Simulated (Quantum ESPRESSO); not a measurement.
# BaLiF3 (Pm-3m): zone-centre phonons, part 3 of 4

Aim: the zone-centre modes of BaLiF3 (Pm-3m).

Quantum ESPRESSO 7.5; DFT LDA, scalar-relativistic, plane waves, GBRV ultrasoft pseudopotentials.

So far. Step 6 (Zone-centre analysis): The rule also moves an optical mode by 0.8 cm⁻¹. Step 7 (Modes along a direction of q (1 0 0)): The field moves 3 modes; the highest of them now lies at 514 cm⁻¹, where the highest that moved away lay at 404.

## 8. Ground state, volume × 0.94

Bonds stiffen under compression, so frequencies follow the volume; the atoms are not relaxed anew.

Input file scf.in:

```
&control
   calculation = 'scf'
   prefix = 'x'
   outdir = './tmp'
   pseudo_dir = './pseudo'
   tprnfor = .true.
   tstress = .true.
/
&system
   ibrav = 1
   celldm(1) = 7.2221161
   nat = 5
   ntyp = 3
   ecutwfc = 55.0
   ecutrho = 440.0
   occupations = 'fixed'
   nbnd = 19
/
&electrons
   conv_thr = 1.0d-12
   mixing_beta = 0.7
   electron_maxstep = 100
/
ATOMIC_SPECIES
 Ba    137.3270  Ba.upf
 Li      6.9400  Li.upf
 F      18.9984  F.upf
ATOMIC_POSITIONS crystal
 Ba     0.000000000   0.000000000   0.000000000
 Li     0.500000000   0.500000000   0.500000000
 F      0.000000000   0.500000000   0.500000000
 F      0.500000000   0.500000000   0.000000000
 F      0.500000000   0.000000000   0.500000000
K_POINTS automatic
 8 8 8 0 0 0
```

Launch:

```sh
$ OMP_NUM_THREADS=1 mpirun -n 4 pw.x -nk 4 -in scf.in > scf.out
```

Log:

```text
[banners, grids, parts of the stress and lines that vanish by symmetry left out]
[banner, memory and clock lines left out]
Program PWSCF v.7.5

[...]
kinetic-energy cutoff     =      55.0000  Ry
     charge density cutoff     =     440.0000  Ry
     scf convergence threshold =      1.0E-12
[...]
Exchange-correlation=  SLA  PZ   NOGX NOGC
                           (   1   1   0   0   0   0   0)
[...]
48 Sym. Ops., with inversion, found
[...]
number of k points=    35
[...]
End of self-consistent calculation
[...]
highest occupied, lowest unoccupied level (ev):     6.1054   12.8039
!    total energy              =    -231.15247698 Ry
[...]
convergence has been achieved in  13 iterations
[...]
atom    1 type  1   force =     0.00000000    0.00000000    0.00000000
     atom    2 type  2   force =     0.00000000    0.00000000    0.00000000
     atom    3 type  3   force =     0.00000000    0.00000000    0.00000000
     atom    4 type  3   force =     0.00000000    0.00000000    0.00000000
     atom    5 type  3   force =     0.00000000    0.00000000    0.00000000
     Total force =     0.000000     Total SCF correction =     0.000000
[...]
total   stress  (Ry/bohr**3)                   (kbar)     P=       66.84
[...]
XML data file, charge density, pseudopotentials, collected wavefunctions
```

The job ended after 13 s (4 MPI ranks of Arm Neoverse V2, shared host; 52 s of CPU time).

Numbers from this step:

- volume per atom: 11.16 Å³
- pressure: 6.684 GPa
- gap on the k-mesh: 6.699 eV

## 9. Linear response at Γ, volume × 0.94

It starts from a fresh copy of the ground state of step 8.

Input file ph.in:

```
phonons
&inputph
   prefix = 'x'
   outdir = './tmp'
   fildyn = 's.dyn'
   tr2_ph = 1.0d-18
   epsil = .true.
/
0.000000000000 0.000000000000 0.000000000000
```

Launch:

```sh
$ OMP_NUM_THREADS=1 mpirun -n 4 ph.x -nk 4 -in ph.in > ph.out
```

Log:

```text
[banners, grids, parts of the stress and lines that vanish by symmetry left out]
[banner, memory and clock lines left out]
Program PHONON v.7.5

     ./tmp/x.save/

     IMPORTANT: XC functional enforced from input :
     Exchange-correlation= PZ
                           (   1   1   0   0   0   0   0)
     Any further DFT definition will be discarded
     Please, verify this is what you really want

     G-vector sticks info

     negative rho (up, down):  9.016E-02 0.000E+00
     Reading collected, re-writing distributed wavefunctions in ./tmp/

     Number and degeneracy of irreps per q-point
       N         xq(1)         xq(2)         xq(3)   N irreps
       1   0.000000000   0.000000000   0.000000000       5
        3   3   3   3   3

     Calculation of q =    0.0000000   0.0000000   0.0000000

     phonons

     bravais-lattice index     =            1
     lattice parameter (alat)  =       7.2221  a.u.
     unit-cell volume          =     376.6981 (a.u.)^3
     number of atoms/cell      =            5
     number of atomic types    =            3
     kinetic-energy cut-off    =      55.0000  Ry
     charge density cut-off    =     440.0000  Ry
     convergence threshold     =      1.0E-18
     beta                      =       0.7000
     number of iterations used =            4
     Exchange-correlation= PZ
                           (   1   1   0   0   0   0   0)

     celldm(1)=    7.22212  celldm(2)=    0.00000  celldm(3)=    0.00000
     celldm(4)=    0.00000  celldm(5)=    0.00000  celldm(6)=    0.00000

     crystal axes: (cart. coord. in units of alat)
               a(1) = (  1.0000  0.0000  0.0000 )
               a(2) = (  0.0000  1.0000  0.0000 )
               a(3) = (  0.0000  0.0000  1.0000 )

     reciprocal axes: (cart. coord. in units 2 pi/alat)
               b(1) = (  1.0000  0.0000  0.0000 )
               b(2) = (  0.0000  1.0000  0.0000 )
               b(3) = (  0.0000  0.0000  1.0000 )

     Atoms inside the unit cell:

     Cartesian axes

     site n.  atom      mass           positions (alat units)
        1  Ba    137.3270   tau(    1) = (    0.00000    0.00000    0.00000  )
        2  Li      6.9400   tau(    2) = (    0.50000    0.50000    0.50000  )
        3  F      18.9984   tau(    3) = (    0.00000    0.50000    0.50000  )
        4  F      18.9984   tau(    4) = (    0.50000    0.50000    0.00000  )
        5  F      18.9984   tau(    5) = (    0.50000    0.00000    0.50000  )

     Computing dynamical matrix for
                    q = (   0.0000000   0.0000000   0.0000000 )

     49 Sym.Ops. (with q -> -q+G )

     G cutoff =  581.3288  (  58701 G-vectors)     FFT grid: ( 50, 50, 50)
     G cutoff =  290.6644  (  20719 G-vectors)  smooth grid: ( 36, 36, 36)
     number of k points=    35
                       cart. coord. in units 2pi/alat
        k(    1) = (   0.0000000   0.0000000   0.0000000), wk =   0.0039062
        k(    2) = (   0.0000000   0.0000000   0.1250000), wk =   0.0234375
        k(    3) = (   0.0000000   0.0000000   0.2500000), wk =   0.0234375
        [... further k-points left out ...]

     PseudoPot. # 1 for Ba read from file:
     ./pseudo/Ba.upf
     Pseudo is Ultrasoft + core correction, Zval = 10.0

     PseudoPot. # 2 for Li read from file:
     ./pseudo/Li.upf
     Pseudo is Ultrasoft, Zval =  3.0

     PseudoPot. # 3 for F  read from file:
     ./pseudo/F.upf
     Pseudo is Ultrasoft, Zval =  7.0

     Mode symmetry, O_h (m-3m)  point group:

     Electric field:
     Dielectric constant
     Born effective charges as d Force / d E

     Atomic displacements:
     There are    5 irreducible representations

     Representation     1      3 modes -  To be done

     Representation     2      3 modes -  To be done

     Representation     3      3 modes -  To be done

     Representation     4      3 modes -  To be done

     Representation     5      3 modes -  To be done

     Alpha used in Ewald sum =   2.8000

     negative rho (up, down):  9.016E-02 0.000E+00

     Electric Fields Calculation

      iter #   1   av.it.:   6.2
      thresh= 1.000E-02 alpha_mix =  0.700 |ddv_scf|^2 =  2.585E-08

      [... iterations left out ...]
      iter #   8   av.it.:  12.5
      thresh= 1.012E-10 alpha_mix =  0.700 |ddv_scf|^2 =  3.766E-20

     End of electric fields calculation

          Dielectric constant in cartesian axis

          (       2.794523155       0.000000000       0.000000000 )
          (       0.000000000       2.794523155       0.000000000 )
          (       0.000000000       0.000000000       2.794523155 )

          Effective charges (d Force / dE) in cartesian axis without acoustic sum rule applied (asr)

           atom    1  Ba    Mean Z*:        2.83834
      Ex  (        2.83834        0.00000        0.00000 )
      Ey  (        0.00000        2.83834        0.00000 )
      Ez  (        0.00000        0.00000        2.83834 )
           atom    2  Li    Mean Z*:        1.04106
      Ex  (        1.04106        0.00000        0.00000 )
      Ey  (        0.00000        1.04106        0.00000 )
      Ez  (        0.00000        0.00000        1.04106 )
           atom    3  F     Mean Z*:       -1.29194
      Ex  (       -1.00755        0.00000        0.00000 )
      Ey  (        0.00000       -1.43414        0.00000 )
      Ez  (        0.00000        0.00000       -1.43414 )
           atom    4  F     Mean Z*:       -1.29194
      Ex  (       -1.43414        0.00000        0.00000 )
      Ey  (        0.00000       -1.43414        0.00000 )
      Ez  (        0.00000        0.00000       -1.00755 )
           atom    5  F     Mean Z*:       -1.29194
      Ex  (       -1.43414        0.00000        0.00000 )
      Ey  (        0.00000       -1.00755        0.00000 )
      Ez  (        0.00000        0.00000       -1.43414 )

          Effective charges Sum: Mean:        0.00356
              0.00356        0.00000        0.00000
              0.00000        0.00356        0.00000
              0.00000        0.00000        0.00356

          Effective charges (d Force / dE) in cartesian axis with asr applied:
           atom    1  Ba    Mean Z*:        2.83763
      E*x (        2.83763        0.00000        0.00000 )
      E*y (        0.00000        2.83763        0.00000 )
      E*z (        0.00000        0.00000        2.83763 )
           atom    2  Li    Mean Z*:        1.04034
      E*x (        1.04034        0.00000        0.00000 )
      E*y (        0.00000        1.04034        0.00000 )
      E*z (        0.00000        0.00000        1.04034 )
           atom    3  F     Mean Z*:       -1.29266
      E*x (       -1.00826        0.00000        0.00000 )
      E*y (        0.00000       -1.43486        0.00000 )
      E*z (        0.00000        0.00000       -1.43486 )
           atom    4  F     Mean Z*:       -1.29266
      E*x (       -1.43486        0.00000        0.00000 )
      E*y (        0.00000       -1.43486        0.00000 )
      E*z (        0.00000        0.00000       -1.00826 )
           atom    5  F     Mean Z*:       -1.29266
      E*x (       -1.43486        0.00000        0.00000 )
      E*y (        0.00000       -1.00826        0.00000 )
      E*z (        0.00000        0.00000       -1.43486 )

     Representation #   1 modes #   1   2   3

     Self-consistent Calculation

      iter #   1   av.it.:   6.9
      thresh= 1.000E-02 alpha_mix =  0.700 |ddv_scf|^2 =  5.546E-07

      [... iterations left out ...]
      iter #   8   av.it.:  12.6
      thresh= 1.417E-10 alpha_mix =  0.700 |ddv_scf|^2 =  2.765E-20

     End of self-consistent calculation

     Convergence has been achieved

     Representation #   2 modes #   4   5   6

     Self-consistent Calculation

      iter #   1   av.it.:   4.5
      thresh= 1.000E-02 alpha_mix =  0.700 |ddv_scf|^2 =  4.920E-08

      [... iterations left out ...]
      iter #   8   av.it.:  12.4
      thresh= 1.891E-10 alpha_mix =  0.700 |ddv_scf|^2 =  2.098E-20

     End of self-consistent calculation

     Convergence has been achieved

     Representation #   3 modes #   7   8   9

     Self-consistent Calculation

      iter #   1   av.it.:   6.0
      thresh= 1.000E-02 alpha_mix =  0.700 |ddv_scf|^2 =  1.652E-07

      [... iterations left out ...]
      iter #   7   av.it.:  12.4
      thresh= 6.034E-10 alpha_mix =  0.700 |ddv_scf|^2 =  3.056E-19

     End of self-consistent calculation

     Convergence has been achieved

     Representation #   4 modes #  10  11  12

     Self-consistent Calculation

      iter #   1   av.it.:   6.8
      thresh= 1.000E-02 alpha_mix =  0.700 |ddv_scf|^2 =  5.519E-07

      [... iterations left out ...]
      iter #   8   av.it.:  12.4
      thresh= 1.131E-10 alpha_mix =  0.700 |ddv_scf|^2 =  1.769E-20

     End of self-consistent calculation

     Convergence has been achieved

     Representation #   5 modes #  13  14  15

     Self-consistent Calculation

      iter #   1   av.it.:   6.8
      thresh= 1.000E-02 alpha_mix =  0.700 |ddv_scf|^2 =  2.778E-07

      [... iterations left out ...]
      iter #   6   av.it.:  13.0
      thresh= 4.271E-10 alpha_mix =  0.700 |ddv_scf|^2 =  2.587E-19

     End of self-consistent calculation

     Convergence has been achieved

     Number of q in the star =    1
     List of q in the star:
          1   0.000000000   0.000000000   0.000000000

          Dielectric constant in cartesian axis

          (       2.794523155       0.000000000       0.000000000 )
          (       0.000000000       2.794523155       0.000000000 )
          (       0.000000000       0.000000000       2.794523155 )

          Effective charges (d Force / dE) in cartesian axis without acoustic sum rule applied (asr)

           atom    1  Ba    Mean Z*:        2.83834
      Ex  (        2.83834        0.00000        0.00000 )
      Ey  (        0.00000        2.83834        0.00000 )
      Ez  (        0.00000        0.00000        2.83834 )
           atom    2  Li    Mean Z*:        1.04106
      Ex  (        1.04106        0.00000        0.00000 )
      Ey  (        0.00000        1.04106        0.00000 )
      Ez  (        0.00000        0.00000        1.04106 )
           atom    3  F     Mean Z*:       -1.29194
      Ex  (       -1.00755        0.00000        0.00000 )
      Ey  (        0.00000       -1.43414        0.00000 )
      Ez  (        0.00000        0.00000       -1.43414 )
           atom    4  F     Mean Z*:       -1.29194
      Ex  (       -1.43414        0.00000        0.00000 )
      Ey  (        0.00000       -1.43414        0.00000 )
      Ez  (        0.00000        0.00000       -1.00755 )
           atom    5  F     Mean Z*:       -1.29194
      Ex  (       -1.43414        0.00000        0.00000 )
      Ey  (        0.00000       -1.00755        0.00000 )
      Ez  (        0.00000        0.00000       -1.43414 )

          Effective charges Sum: Mean:        0.00356
              0.00356        0.00000        0.00000
              0.00000        0.00356        0.00000
              0.00000        0.00000        0.00356

          Effective charges (d Force / dE) in cartesian axis with asr applied:
           atom    1  Ba    Mean Z*:        2.83763
      E*x (        2.83763        0.00000        0.00000 )
      E*y (        0.00000        2.83763        0.00000 )
      E*z (        0.00000        0.00000        2.83763 )
           atom    2  Li    Mean Z*:        1.04034
      E*x (        1.04034        0.00000        0.00000 )
      E*y (        0.00000        1.04034        0.00000 )
      E*z (        0.00000        0.00000        1.04034 )
           atom    3  F     Mean Z*:       -1.29266
      E*x (       -1.00826        0.00000        0.00000 )
      E*y (        0.00000       -1.43486        0.00000 )
      E*z (        0.00000        0.00000       -1.43486 )
           atom    4  F     Mean Z*:       -1.29266
      E*x (       -1.43486        0.00000        0.00000 )
      E*y (        0.00000       -1.43486        0.00000 )
      E*z (        0.00000        0.00000       -1.00826 )
           atom    5  F     Mean Z*:       -1.29266
      E*x (       -1.43486        0.00000        0.00000 )
      E*y (        0.00000       -1.00826        0.00000 )
      E*z (        0.00000        0.00000       -1.43486 )

     Diagonalizing the dynamical matrix

     q = (    0.000000000   0.000000000   0.000000000 )

 **************************************************************************
     freq (    1) =      -0.264189 [THz] =      -8.812385 [cm-1]
     freq (    2) =      -0.264189 [THz] =      -8.812385 [cm-1]
     freq (    3) =      -0.264189 [THz] =      -8.812385 [cm-1]
     freq (    4) =       5.545991 [THz] =     184.994338 [cm-1]
     freq (    5) =       5.545991 [THz] =     184.994338 [cm-1]
     freq (    6) =       5.545991 [THz] =     184.994338 [cm-1]
     freq (    7) =       7.075771 [THz] =     236.022319 [cm-1]
     freq (    8) =       7.075771 [THz] =     236.022319 [cm-1]
     freq (    9) =       7.075771 [THz] =     236.022319 [cm-1]
     freq (   10) =      10.360045 [THz] =     345.573897 [cm-1]
     freq (   11) =      10.360045 [THz] =     345.573897 [cm-1]
     freq (   12) =      10.360045 [THz] =     345.573897 [cm-1]
     freq (   13) =      13.804197 [THz] =     460.458435 [cm-1]
     freq (   14) =      13.804197 [THz] =     460.458435 [cm-1]
     freq (   15) =      13.804197 [THz] =     460.458435 [cm-1]
 **************************************************************************

     Mode symmetry, O_h (m-3m)  point group:

     freq (   1-   3) =         -8.8  [cm-1]   --> T_1u G_15  G_4- I
     freq (   4-   6) =        185.0  [cm-1]   --> T_1u G_15  G_4- I
     freq (   7-   9) =        236.0  [cm-1]   --> T_2u G_25  G_5-
     freq (  10-  12) =        345.6  [cm-1]   --> T_1u G_15  G_4- I
     freq (  13-  15) =        460.5  [cm-1]   --> T_1u G_15  G_4- I
```

Elapsed: 6.3 min, on 4 MPI ranks.

Read from the output:

| Property | Result |
| --- | --- |
| miss of the charge sum rule | 0.003570 e |
| largest acoustic frequency at the zone centre before the sum rule | -8.81 cm⁻¹ |
| highest optical zone-centre mode (no LO-TO term) | 460.5 cm⁻¹ |
| lowest optical zone-centre mode | 185.0 cm⁻¹ |
| mean high-frequency dielectric constant | 2.795 |
| largest Born charge in size (third of the trace) | 2.838 e |

Born charge (rows field, columns displacement), before the sum rule (e), principal values of the symmetric part by kind of site:

| atom | atoms with these values | low | middle | high | mean |
| --- | --- | --- | --- | --- | --- |
| Ba1 | 1 | 2.84 | 2.84 | 2.84 | 2.84 |
| Li2 | 1 | 1.04 | 1.04 | 1.04 | 1.04 |
| F3 | 3 | -1.43 | -1.43 | -1.01 | -1.29 |

In full for F3:

```
-1.01  0.00  0.00
 0.00 -1.43  0.00
 0.00  0.00 -1.43
```

High-frequency dielectric tensor:

```
2.79 0.00 0.00
0.00 2.79 0.00
0.00 0.00 2.79
```

The highest optical mode without the LO-TO term lies at 460.5 cm⁻¹, and the lowest at 185.0 cm⁻¹.

## 10. Ground state, volume × 0.97

scf.in: that of step 8 with these lines changed.

```diff
@@ -10,3 +10,3 @@
    ibrav = 1
-   celldm(1) = 7.2221161
+   celldm(1) = 7.29814396
    nat = 5
```

Launch:

```sh
$ OMP_NUM_THREADS=1 mpirun -n 4 pw.x -nk 4 -in scf.in > scf.out
```

Log:

```text
[banners, grids, parts of the stress and lines that vanish by symmetry left out]
[banner, memory and clock lines left out]
Program PWSCF v.7.5

[...]
kinetic-energy cutoff     =      55.0000  Ry
     charge density cutoff     =     440.0000  Ry
     scf convergence threshold =      1.0E-12
[...]
Exchange-correlation=  SLA  PZ   NOGX NOGC
                           (   1   1   0   0   0   0   0)
[...]
48 Sym. Ops., with inversion, found
[...]
number of k points=    35
[...]
End of self-consistent calculation
[...]
highest occupied, lowest unoccupied level (ev):     5.6931   12.3619
!    total energy              =    -231.15645755 Ry
[...]
convergence has been achieved in  13 iterations
[...]
atom    1 type  1   force =     0.00000000    0.00000000    0.00000000
     atom    2 type  2   force =     0.00000000    0.00000000    0.00000000
     atom    3 type  3   force =     0.00000000    0.00000000    0.00000000
     atom    4 type  3   force =     0.00000000    0.00000000    0.00000000
     atom    5 type  3   force =     0.00000000    0.00000000    0.00000000
     Total force =     0.000000     Total SCF correction =     0.000000
[...]
total   stress  (Ry/bohr**3)                   (kbar)     P=       30.42
[...]
XML data file, charge density, pseudopotentials, collected wavefunctions
```

Run time: 14 s. Hardware: 4 MPI ranks.

This step gave:

- volume per atom: 11.52 Å³
- pressure: 3.042 GPa
- gap on the k-mesh: 6.669 eV

[end of part 3 of 4]

[Host names and launcher messages were left out of these logs when they were recorded.]

[Logs are printed without paths, hosts, clocks, repeated set-up lines and the standing remarks that a program may print on its own settings, such as how far it seeks lower states.]

[Hosts, paths, dates, database ids (printed as entryN), source tags and the programs' standing remarks are cut or masked in the printed files.]
